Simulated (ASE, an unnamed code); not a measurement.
**What do other settings change for 1/2<111> screw dislocation dipole in a Li-W solid solution (120 atoms)?**

The cell holds 120 atoms: 76 Li and 44 W. Cell: a = 33.139 Å, b = 23.961 Å, c = 2.929 Å, α = 93.5°, β = 90.0°, γ = 90.0°. It derives from Li and W. Bcc Li lattice (a = 3.3822 Å, the value set for the mixture), x, y, z along [11-2], [-110], [111], 4 x 5 x 1 period; two opposite 1/2<111> screw dislocations along z, half a cell apart on one glide plane, laid by the isotropic elastic field summed over images, cell tilted by half the Burgers vector; 44 of 120 Li sites given to W at random (lattice constant by Vegard's rule between Li and W); not relaxed, displaced by a Gaussian of 0.02 Å.

Geometry: as in the input.

Reference run: Kohn-Sham DFT, PBE, PAW (set soft_2), plane waves (unnamed code), cutoff 420 eV, k-mesh 1×1×7, fermi-dirac smearing of 0.1 eV.

```
r.m.s. force component                           : 0.781 eV/Å
pressure                                         : -14.32 GPa
spacing of highest filled and lowest empty level : 0.0069 eV
SCF cycles                                       : 10
time                                             : 13 min on 4 threads of Arm Neoverse V2, shared host
```

Q: Estimate how much each variant changes the results, and its time and memory.
- support functions low
- Γ point alone
- cutoff 300 eV

Differences are against the plane-wave reference (Kohn-Sham DFT, PBE, PAW (set soft_2), plane waves), whose r.m.s. force component is 0.781 eV/Å. Energies are set beside the reference only for runs with its functional, potentials and electron count. The program adds a Pulay correction for the finite basis to its stress, so pressure follows the cutoff otherwise than in a code without one. Times are for 4 threads of Arm Neoverse V2, shared host. The reference's time includes the DOS, ELF and grids, which some other runs skip.

| run | Δ force, r.m.s. (meV/Å) | share of r.m.s. force (%) | Δ energy (meV/atom) | Δ pressure (GPa) | cycles | time | host memory (GiB) |
| --- | --- | --- | --- | --- | --- | --- | --- |
| reference | - | - | - | - | 10 | 13 min | 6.9 |
| support functions low | 0.443 | 0.0567 | -0.404 | 0.0034 | 9 | 3.1 min | 4.6 |
| Γ point alone | 753 | 96.4 | -1153 | -1.16 | 11 | 56 s | 3.5 |
| cutoff 300 eV | 1.27 | 0.163 | 16.9 | -0.0059 | 10 | 5.3 min | 5.0 |

Among numerical settings the force difference runs from 0.44 meV/Å (support functions low) to 753 meV/Å (Γ point alone). Differences between support functions and plane waves include what basis error the plane-wave run still has. The cell is under 6 Å thick along one periodic direction, so every atom has periodic images of itself close by, which move with it.

[Logs are printed without paths, hosts, clocks, repeated set-up lines and the standing remarks that a program may print on its own settings, such as how far it seeks lower states.]

[Hosts, paths, dates, database ids (printed as entryN), source tags and the programs' standing remarks are cut or masked in the printed files.]
